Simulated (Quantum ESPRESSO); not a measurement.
# Na3TeBr (invented, antiperovskite type): band edges, effective masses and transport, part 4 of 6

How do electrons and holes move in Na3TeBr (invented, antiperovskite type)? Find the band edges, their curvature and the transport coefficients against doping.

Quantum ESPRESSO 7.5; DFT PBE, scalar-relativistic, plane waves, GBRV ultrasoft pseudopotentials.

So far, gap on the ground-state mesh (eV): step 2 (a first look on a coarse mesh) 2.03; step 3 (relaxing cell and atoms, occupations fixed, SCF threshold …) 2.41. The relaxed cell has a = 5.834 Å (conventional setting).

### 5. Band mesh and path

A mesh of 8×8×8 points at fixed density shows where the extrema lie and feeds the interpolation.

The input, nscf.in:

```
 &control
  verbosity = 'high'
    calculation='nscf',
    prefix='x',
    outdir='./tmp',
    pseudo_dir='./pseudo',
 /
 &system
  nbnd = 31
    ibrav=0,
    nat=5,
    ntyp=3,
    ecutwfc=45.0,
    ecutrho=270.0,
    occupations='fixed',
 /
 &electrons
  diago_full_acc = .true.
  diago_thr_init = 1.0d-9
    conv_thr=1.0d-12,
    mixing_beta=0.7,
    electron_maxstep=100,
 /
ATOMIC_SPECIES
 Br     79.9040  Br.upf
 Te    127.6000  Te.upf
 Na     22.9898  Na.upf
CELL_PARAMETERS angstrom
     5.833507903    0.000000000    0.000000000
     0.000000000    5.833507903    0.000000000
     0.000000000    0.000000000    5.833507903
ATOMIC_POSITIONS crystal
 Br     0.000000000   0.000000000   0.000000000
 Te     0.500000000   0.500000000   0.500000000
 Na     0.500000000   0.500000000   0.000000000
 Na     0.500000000   0.000000000   0.500000000
 Na     0.000000000   0.500000000   0.500000000
K_POINTS automatic
 8 8 8 0 0 0
```

Launch:

```
> OMP_NUM_THREADS=1 mpirun -n 4 pw.x -nk 4 -in nscf.in > nscf.out
```

Output:

```text
[banner, memory and clock lines left out]
Program PWSCF v.7.5

     Atomic positions and unit cell read from directory:
     ./tmp/x.save/

     Message from routine setup:
     using ibrav=0 with symmetry is DISCOURAGED, use correct ibrav instead

     G-vector sticks info

     bravais-lattice index     =            0
     lattice parameter (alat)  =      11.0237  a.u.
     unit-cell volume          =    1339.6334 (a.u.)^3
     number of atoms/cell      =            5
     number of atomic types    =            3
     number of electrons       =        40.00
     number of Kohn-Sham states=           31
     kinetic-energy cutoff     =      45.0000  Ry
     charge density cutoff     =     270.0000  Ry
     Exchange-correlation=  SLA  PW   PBX  PBC
                           (   1   4   3   4   0   0   0)

     celldm(1)=  11.023732  celldm(2)=   0.000000  celldm(3)=   0.000000
     celldm(4)=   0.000000  celldm(5)=   0.000000  celldm(6)=   0.000000

     crystal axes: (cart. coord. in units of alat)
               a(1) = (   1.000000   0.000000   0.000000 )
               a(2) = (   0.000000   1.000000   0.000000 )
               a(3) = (   0.000000   0.000000   1.000000 )

     reciprocal axes: (cart. coord. in units 2 pi/alat)
               b(1) = (  1.000000  0.000000  0.000000 )
               b(2) = (  0.000000  1.000000  0.000000 )
               b(3) = (  0.000000  0.000000  1.000000 )

     PseudoPot. # 1 for Br read from file:
     ./pseudo/Br.upf
     Pseudo is Ultrasoft + core correction, Zval =  7.0
     Using radial grid of  879 points,  6 beta functions with:
                l(1) =   0
                l(2) =   0
                l(3) =   1
                l(4) =   1
                l(5) =   2
                l(6) =   2
     Q(r) pseudized with  8 coefficients,  rinner =    1.100   1.100   1.100
                                                       1.100   1.100

     PseudoPot. # 2 for Te read from file:
     ./pseudo/Te.upf
     Pseudo is Ultrasoft + core correction, Zval =  6.0
     Using radial grid of  891 points,  5 beta functions with:
                l(1) =   0
                l(2) =   0
                l(3) =   1
                l(4) =   1
                l(5) =   2
     Q(r) pseudized with  6 coefficients,  rinner =    1.800   1.800   1.800
                                                       1.800   1.800

     PseudoPot. # 3 for Na read from file:
     ./pseudo/Na.upf
     Pseudo is Ultrasoft, Zval =  9.0
     Using radial grid of  819 points,  5 beta functions with:
                l(1) =   0
                l(2) =   0
                l(3) =   1
                l(4) =   1
                l(5) =   2
     Q(r) pseudized with  8 coefficients,  rinner =    1.250   1.250   1.250
                                                       1.250   1.250

     atomic species   valence    mass     pseudopotential
     Br                7.00    79.90400     Br( 1.00)
     Te                6.00   127.60000     Te( 1.00)
     Na                9.00    22.98980     Na( 1.00)

     48 Sym. Ops., with inversion, found

   Cartesian axes

     site n.     atom                  positions (alat units)
         1        Br     tau(   1) = (   0.0000000   0.0000000   0.0000000  )
         2        Te     tau(   2) = (   0.5000000   0.5000000   0.5000000  )
         3        Na     tau(   3) = (   0.5000000   0.5000000   0.0000000  )
         4        Na     tau(   4) = (   0.5000000   0.0000000   0.5000000  )
         5        Na     tau(   5) = (   0.0000000   0.5000000   0.5000000  )

   Crystallographic axes

     site n.     atom                  positions (cryst. coord.)
         1        Br     tau(   1) = (  0.0000000  0.0000000  0.0000000  )
         2        Te     tau(   2) = (  0.5000000  0.5000000  0.5000000  )
         3        Na     tau(   3) = (  0.5000000  0.5000000  0.0000000  )
         4        Na     tau(   4) = (  0.5000000  0.0000000  0.5000000  )
         5        Na     tau(   5) = (  0.0000000  0.5000000  0.5000000  )

     number of k points=    35
                       cart. coord. in units 2pi/alat
        k(    1) = (   0.0000000   0.0000000   0.0000000), wk =   0.0039062
        k(    2) = (   0.0000000   0.0000000   0.1250000), wk =   0.0234375
        k(    3) = (   0.0000000   0.0000000   0.2500000), wk =   0.0234375
        k(    4) = (   0.0000000   0.0000000   0.3750000), wk =   0.0234375
        k(    5) = (   0.0000000   0.0000000  -0.5000000), wk =   0.0117188
        k(    6) = (   0.0000000   0.1250000   0.1250000), wk =   0.0468750
        [...]

                       cryst. coord.
        k(    1) = (   0.0000000   0.0000000   0.0000000), wk =   0.0039062
        k(    2) = (   0.0000000   0.0000000   0.1250000), wk =   0.0234375
        k(    3) = (   0.0000000   0.0000000   0.2500000), wk =   0.0234375
        k(    4) = (   0.0000000   0.0000000   0.3750000), wk =   0.0234375
        k(    5) = (   0.0000000   0.0000000  -0.5000000), wk =   0.0117188
        k(    6) = (   0.0000000   0.1250000   0.1250000), wk =   0.0468750
        [...]

     Dense  grid:   100377 G-vectors     FFT dimensions: (  60,  60,  60)

     Smooth grid:    54795 G-vectors     FFT dimensions: (  48,  48,  48)

     Dynamical RAM for                 wfc:       3.23 MB

     Dynamical RAM for     wfc (w. buffer):       3.23 MB

     Dynamical RAM for           str. fact:       4.59 MB

     Dynamical RAM for           local pot:       0.00 MB

     Dynamical RAM for          nlocal pot:       7.29 MB

     Dynamical RAM for                qrad:       3.96 MB

     Dynamical RAM for          rho,v,vnew:       9.54 MB

     Dynamical RAM for           G-vectors:       6.16 MB

     Dynamical RAM for          h,s,v(r/c):       0.18 MB

     Dynamical RAM for          <psi|beta>:       0.03 MB

     Dynamical RAM for                 psi:       6.46 MB

     Dynamical RAM for                hpsi:       6.46 MB

     Dynamical RAM for                spsi:       6.46 MB

     Dynamical RAM for      wfcinit/wfcrot:       6.48 MB

     Dynamical RAM for           addusdens:      73.52 MB

     The potential is recalculated from file :
     ./tmp/x.save/charge-density

     Starting wfcs are   23 randomized atomic wfcs +    8 random wfcs

     Band Structure Calculation
     Davidson diagonalization with overlap

     Computing kpt #:     1  of     9 on this pool

     Computing kpt #:     2  of     9 on this pool

     Computing kpt #:     3  of     9 on this pool

     Computing kpt #:     4  of     9 on this pool

     Computing kpt #:     5  of     9 on this pool

     Computing kpt #:     6  of     9 on this pool

     Computing kpt #:     7  of     9 on this pool

     Computing kpt #:     8  of     9 on this pool

     Computing kpt #:     9  of     9 on this pool

     ethr =  1.00E-09,  avg # of iterations = 35.4

     End of band structure calculation

          k = 0.0000 0.0000 0.0000 (  6859 PWs)   bands (ev):

   -51.0629 -51.0625 -51.0625 -22.9987 -22.9987 -22.9987 -22.9971 -22.9971
   -22.9971 -22.9562 -22.9562 -22.9562 -12.3576  -8.7997  -0.7742  -0.7742
    -0.7742  -0.0487  -0.0487  -0.0487   2.3589   4.4170   4.4170   7.0143
     7.0143   7.0143   7.9654   7.9654   7.9654   8.6232   8.6232

          k = 0.0000 0.0000 0.1250 (  6867 PWs)   bands (ev):

   -51.0629 -51.0625 -51.0625 -22.9987 -22.9987 -22.9987 -22.9971 -22.9971
   -22.9971 -22.9564 -22.9563 -22.9563 -12.3570  -8.7933  -0.8022  -0.7522
    -0.7522  -0.1806  -0.0709  -0.0709   2.5606   4.4840   4.5569   6.7888
     6.7888   7.0650   7.7054   7.7795   7.8988   7.8988   8.9796

          k = 0.0000 0.0000 0.2500 (  6808 PWs)   bands (ev):

   -51.0629 -51.0625 -51.0625 -22.9985 -22.9984 -22.9984 -22.9972 -22.9972
   -22.9971 -22.9568 -22.9563 -22.9563 -12.3557  -8.7776  -0.8618  -0.6916
    -0.6916  -0.4529  -0.1323  -0.1323   3.0444   4.6820   4.8411   6.4501
     6.4501   6.9401   7.2065   7.3216   7.6735   7.6735   9.3712

          k = 0.0000 0.0000 0.3750 (  6848 PWs)   bands (ev):

   -51.0628 -51.0626 -51.0625 -22.9983 -22.9981 -22.9981 -22.9974 -22.9974
   -22.9971 -22.9572 -22.9564 -22.9564 -12.3544  -8.7618  -0.9009  -0.6970
    -0.6123  -0.6123  -0.2128  -0.2128   3.6307   4.8589   4.9928   6.2229
     6.2229   6.2405   7.3919   7.4321   7.4690   7.4690   9.2710

     [... levels at further points cut ...]
          k =-0.5000-0.5000-0.5000 (  6776 PWs)   bands (ev):

   -51.0626 -51.0626 -51.0626 -23.0009 -23.0009 -23.0009 -22.9944 -22.9944
   -22.9944 -22.9703 -22.9509 -22.9509 -12.3482  -8.6601  -0.7526  -0.7526
    -0.7526  -0.7510  -0.7510  -0.7510   4.9669   4.9669   4.9669   6.3839
     6.3839   6.3839   7.1082   7.7947   8.7833   8.7833  10.8493

     highest occupied, lowest unoccupied level (ev):    -0.0487    2.3589

     XML data file, pseudopotentials, collected wavefunctions
```

It took 32 s on 4 MPI ranks of Arm Neoverse N1, shared host; peak memory 0.14 GiB.

This step gave:

```
gap on the band mesh : 2.408 eV
```

### 6. Bands along a path

Eigenvalues along a path through the zone show the dispersion between the points of the mesh.

A path through the symmetry points, for the eye.

bands.in, as its differences from nscf.in of step 5:

```diff
@@ -2,3 +2,3 @@
   verbosity = 'high'
-    calculation='nscf',
+    calculation='bands',
     prefix='x',
@@ -37,3 +37,12 @@
  Na     0.000000000   0.500000000   0.500000000
-K_POINTS automatic
- 8 8 8 0 0 0
+K_POINTS crystal
+ 50
+   0.000000000  0.000000000  0.000000000 1
+   0.000000000  0.062500000  0.000000000 1
+   0.000000000  0.125000000  0.000000000 1
+   0.000000000  0.187500000  0.000000000 1
+   0.000000000  0.250000000  0.000000000 1
+   0.000000000  0.312500000  0.000000000 1
+   0.000000000  0.375000000  0.000000000 1
+   0.000000000  0.437500000  0.000000000 1
+      [... 42 more points cut here ...]
```

Launch:

```
> OMP_NUM_THREADS=1 mpirun -n 4 pw.x -nk 4 -in bands.in > bands.out
```

Output:

```text
[banner, memory and clock lines left out]
Program PWSCF v.7.5

     Atomic positions and unit cell read from directory:
     ./tmp/x.save/

     Message from routine setup:
     using ibrav=0 with symmetry is DISCOURAGED, use correct ibrav instead

     G-vector sticks info

     bravais-lattice index     =            0
     lattice parameter (alat)  =      11.0237  a.u.
     unit-cell volume          =    1339.6334 (a.u.)^3
     number of atoms/cell      =            5
     number of atomic types    =            3
     number of electrons       =        40.00
     number of Kohn-Sham states=           31
     kinetic-energy cutoff     =      45.0000  Ry
     charge density cutoff     =     270.0000  Ry
     Exchange-correlation=  SLA  PW   PBX  PBC
                           (   1   4   3   4   0   0   0)

     celldm(1)=  11.023732  celldm(2)=   0.000000  celldm(3)=   0.000000
     celldm(4)=   0.000000  celldm(5)=   0.000000  celldm(6)=   0.000000

     crystal axes: (cart. coord. in units of alat)
               a(1) = (   1.000000   0.000000   0.000000 )
               a(2) = (   0.000000   1.000000   0.000000 )
               a(3) = (   0.000000   0.000000   1.000000 )

     reciprocal axes: (cart. coord. in units 2 pi/alat)
               b(1) = (  1.000000  0.000000  0.000000 )
               b(2) = (  0.000000  1.000000  0.000000 )
               b(3) = (  0.000000  0.000000  1.000000 )

     PseudoPot. # 1 for Br read from file:
     ./pseudo/Br.upf
     Pseudo is Ultrasoft + core correction, Zval =  7.0
     Using radial grid of  879 points,  6 beta functions with:
                l(1) =   0
                l(2) =   0
                l(3) =   1
                l(4) =   1
                l(5) =   2
                l(6) =   2
     Q(r) pseudized with  8 coefficients,  rinner =    1.100   1.100   1.100
                                                       1.100   1.100

     PseudoPot. # 2 for Te read from file:
     ./pseudo/Te.upf
     Pseudo is Ultrasoft + core correction, Zval =  6.0
     Using radial grid of  891 points,  5 beta functions with:
                l(1) =   0
                l(2) =   0
                l(3) =   1
                l(4) =   1
                l(5) =   2
     Q(r) pseudized with  6 coefficients,  rinner =    1.800   1.800   1.800
                                                       1.800   1.800

     PseudoPot. # 3 for Na read from file:
     ./pseudo/Na.upf
     Pseudo is Ultrasoft, Zval =  9.0
     Using radial grid of  819 points,  5 beta functions with:
                l(1) =   0
                l(2) =   0
                l(3) =   1
                l(4) =   1
                l(5) =   2
     Q(r) pseudized with  8 coefficients,  rinner =    1.250   1.250   1.250
                                                       1.250   1.250

     atomic species   valence    mass     pseudopotential
     Br                7.00    79.90400     Br( 1.00)
     Te                6.00   127.60000     Te( 1.00)
     Na                9.00    22.98980     Na( 1.00)

     48 Sym. Ops., with inversion, found

   Cartesian axes

     site n.     atom                  positions (alat units)
         1        Br     tau(   1) = (   0.0000000   0.0000000   0.0000000  )
         2        Te     tau(   2) = (   0.5000000   0.5000000   0.5000000  )
         3        Na     tau(   3) = (   0.5000000   0.5000000   0.0000000  )
         4        Na     tau(   4) = (   0.5000000   0.0000000   0.5000000  )
         5        Na     tau(   5) = (   0.0000000   0.5000000   0.5000000  )

   Crystallographic axes

     site n.     atom                  positions (cryst. coord.)
         1        Br     tau(   1) = (  0.0000000  0.0000000  0.0000000  )
         2        Te     tau(   2) = (  0.5000000  0.5000000  0.5000000  )
         3        Na     tau(   3) = (  0.5000000  0.5000000  0.0000000  )
         4        Na     tau(   4) = (  0.5000000  0.0000000  0.5000000  )
         5        Na     tau(   5) = (  0.0000000  0.5000000  0.5000000  )

     number of k points=    50
                       cart. coord. in units 2pi/alat
        k(    1) = (   0.0000000   0.0000000   0.0000000), wk =   0.0400000
        k(    2) = (   0.0000000   0.0625000   0.0000000), wk =   0.0400000
        k(    3) = (   0.0000000   0.1250000   0.0000000), wk =   0.0400000
        k(    4) = (   0.0000000   0.1875000   0.0000000), wk =   0.0400000
        k(    5) = (   0.0000000   0.2500000   0.0000000), wk =   0.0400000
        k(    6) = (   0.0000000   0.3125000   0.0000000), wk =   0.0400000
        [...]

                       cryst. coord.
        k(    1) = (   0.0000000   0.0000000   0.0000000), wk =   0.0400000
        k(    2) = (   0.0000000   0.0625000   0.0000000), wk =   0.0400000
        k(    3) = (   0.0000000   0.1250000   0.0000000), wk =   0.0400000
        k(    4) = (   0.0000000   0.1875000   0.0000000), wk =   0.0400000
        k(    5) = (   0.0000000   0.2500000   0.0000000), wk =   0.0400000
        k(    6) = (   0.0000000   0.3125000   0.0000000), wk =   0.0400000
        [...]

     Dense  grid:   100377 G-vectors     FFT dimensions: (  60,  60,  60)

     Smooth grid:    54795 G-vectors     FFT dimensions: (  48,  48,  48)

     Dynamical RAM for                 wfc:       3.23 MB

     Dynamical RAM for     wfc (w. buffer):       3.23 MB

     Dynamical RAM for           str. fact:       4.59 MB

     Dynamical RAM for           local pot:       0.00 MB

     Dynamical RAM for          nlocal pot:       7.29 MB

     Dynamical RAM for                qrad:       3.96 MB

     Dynamical RAM for          rho,v,vnew:       9.54 MB

     Dynamical RAM for           G-vectors:       6.16 MB

     Dynamical RAM for          h,s,v(r/c):       0.18 MB

     Dynamical RAM for          <psi|beta>:       0.03 MB

     Dynamical RAM for                 psi:       6.46 MB

     Dynamical RAM for                hpsi:       6.46 MB

     Dynamical RAM for                spsi:       6.46 MB

     Dynamical RAM for      wfcinit/wfcrot:       6.48 MB

     Dynamical RAM for           addusdens:      73.52 MB

     The potential is recalculated from file :
     ./tmp/x.save/charge-density

     Starting wfcs are   23 randomized atomic wfcs +    8 random wfcs

     Band Structure Calculation
     Davidson diagonalization with overlap

     Computing kpt #:     1  of    13 on this pool

     Computing kpt #:     2  of    13 on this pool

     Computing kpt #:     3  of    13 on this pool

     Computing kpt #:     4  of    13 on this pool

     Computing kpt #:     5  of    13 on this pool

     Computing kpt #:     6  of    13 on this pool

     Computing kpt #:     7  of    13 on this pool

     Computing kpt #:     8  of    13 on this pool

     Computing kpt #:     9  of    13 on this pool

     Computing kpt #:    10  of    13 on this pool

     Computing kpt #:    11  of    13 on this pool

     Computing kpt #:    12  of    13 on this pool

     Computing kpt #:    13  of    13 on this pool

     ethr =  1.00E-09,  avg # of iterations = 36.2

     End of band structure calculation

          k = 0.0000 0.0000 0.0000 (  6859 PWs)   bands (ev):

   -51.0629 -51.0625 -51.0625 -22.9987 -22.9987 -22.9987 -22.9971 -22.9971
   -22.9971 -22.9562 -22.9562 -22.9562 -12.3576  -8.7997  -0.7742  -0.7742
    -0.7742  -0.0487  -0.0487  -0.0487   2.3589   4.4170   4.4170   7.0143
     7.0143   7.0143   7.9654   7.9654   7.9654   8.6232   8.6232

          k = 0.0000 0.0625 0.0000 (  6847 PWs)   bands (ev):

   -51.0629 -51.0625 -51.0625 -22.9987 -22.9987 -22.9987 -22.9971 -22.9971
   -22.9971 -22.9563 -22.9562 -22.9562 -12.3574  -8.7980  -0.7816  -0.7686
    -0.7686  -0.0845  -0.0543  -0.0543   2.4121   4.4338   4.4539   6.9458
     6.9458   7.0271   7.8904   7.9558   7.9558   8.2385   8.7147

          k = 0.0000 0.1250 0.0000 (  6867 PWs)   bands (ev):

   -51.0629 -51.0625 -51.0625 -22.9987 -22.9987 -22.9987 -22.9971 -22.9971
   -22.9971 -22.9564 -22.9563 -22.9563 -12.3570  -8.7933  -0.8022  -0.7522
    -0.7522  -0.1806  -0.0709  -0.0709   2.5606   4.4840   4.5569   6.7888
     6.7888   7.0650   7.7054   7.7795   7.8988   7.8988   8.9796

          k = 0.0000 0.1875 0.0000 (  6847 PWs)   bands (ev):

   -51.0629 -51.0625 -51.0625 -22.9986 -22.9986 -22.9986 -22.9971 -22.9971
   -22.9971 -22.9566 -22.9563 -22.9563 -12.3564  -8.7861  -0.8311  -0.7260
    -0.7260  -0.3117  -0.0975  -0.0975   2.7796   4.5671   4.7016   6.6118
     6.6118   7.1261   7.3447   7.4888   7.7947   7.7947   9.1704

     [... levels at further points cut ...]
          k = 0.5000 0.5000 0.0000 (  6872 PWs)   bands (ev):

   -51.0626 -51.0626 -51.0626 -23.0009 -22.9977 -22.9977 -22.9976 -22.9976
   -22.9944 -22.9638 -22.9567 -22.9509 -12.3508  -8.7071  -1.2518  -1.2518
    -0.5398  -0.2132  -0.1852  -0.1852   3.8239   4.2221   5.6956   5.6956
     6.1077   6.1077   8.1096   8.3755   8.3755   8.5093   8.9645

     XML data file, pseudopotentials, collected wavefunctions
```

The job ended after 47 s (4 MPI ranks; peak memory 0.14 GiB; 3.1 min of CPU time).

Electronic bands along the path, in eV, zero at the Fermi or highest occupied level of the dense run; v1 is the highest filled band, c1 the lowest empty one:

```
    point     v4     v3     v2     v1    c1    c2    c3    c4
        Γ  -0.73   0.00   0.00   0.00  2.41  4.47  4.47  7.06
  halfway  -0.64  -0.40  -0.08  -0.08  3.09  4.73  4.89  6.50
        X  -0.52  -0.52  -0.21  -0.21  4.08  4.67  5.30  5.90
  halfway  -0.51  -0.29  -0.19  -0.17  4.25  4.25  5.68  5.78
        M  -0.49  -0.16  -0.14  -0.14  3.87  4.27  5.74  5.74
  halfway  -0.58  -0.46  -0.13  -0.08  3.51  4.79  5.31  5.87
        Γ  -0.73   0.00   0.00   0.00  2.41  4.47  4.47  7.06
  halfway  -0.86  -0.26  -0.21  -0.21  3.96  5.29  5.29  5.32
        R  -0.70  -0.70  -0.70  -0.70  5.02  5.02  5.02  6.43
  halfway  -0.61  -0.47  -0.26  -0.15  4.41  4.80  5.17  5.56
        X  -0.52  -0.52  -0.21  -0.21  4.08  4.67  5.30  5.90
jump to R  -0.70  -0.70  -0.70  -0.70  5.02  5.02  5.02  6.43
  halfway  -0.60  -0.46  -0.31  -0.31  4.35  5.11  5.25  5.25
        M  -0.49  -0.16  -0.14  -0.14  3.87  4.27  5.74  5.74
```

On this path the gap is direct, 2.41 eV, with the valence top at Γ and the conduction bottom at Γ.

(Continued in part 5 of 6.)

[Launcher and loader lines and one remark on files are left out of these logs.]

[Logs are printed without paths, hosts, clocks, repeated set-up lines and the standing remarks that a program may print on its own settings, such as how far it seeks lower states.]

[Hosts, paths, dates, database ids (printed as entryN), source tags and the programs' standing remarks are cut or masked in the printed files.]
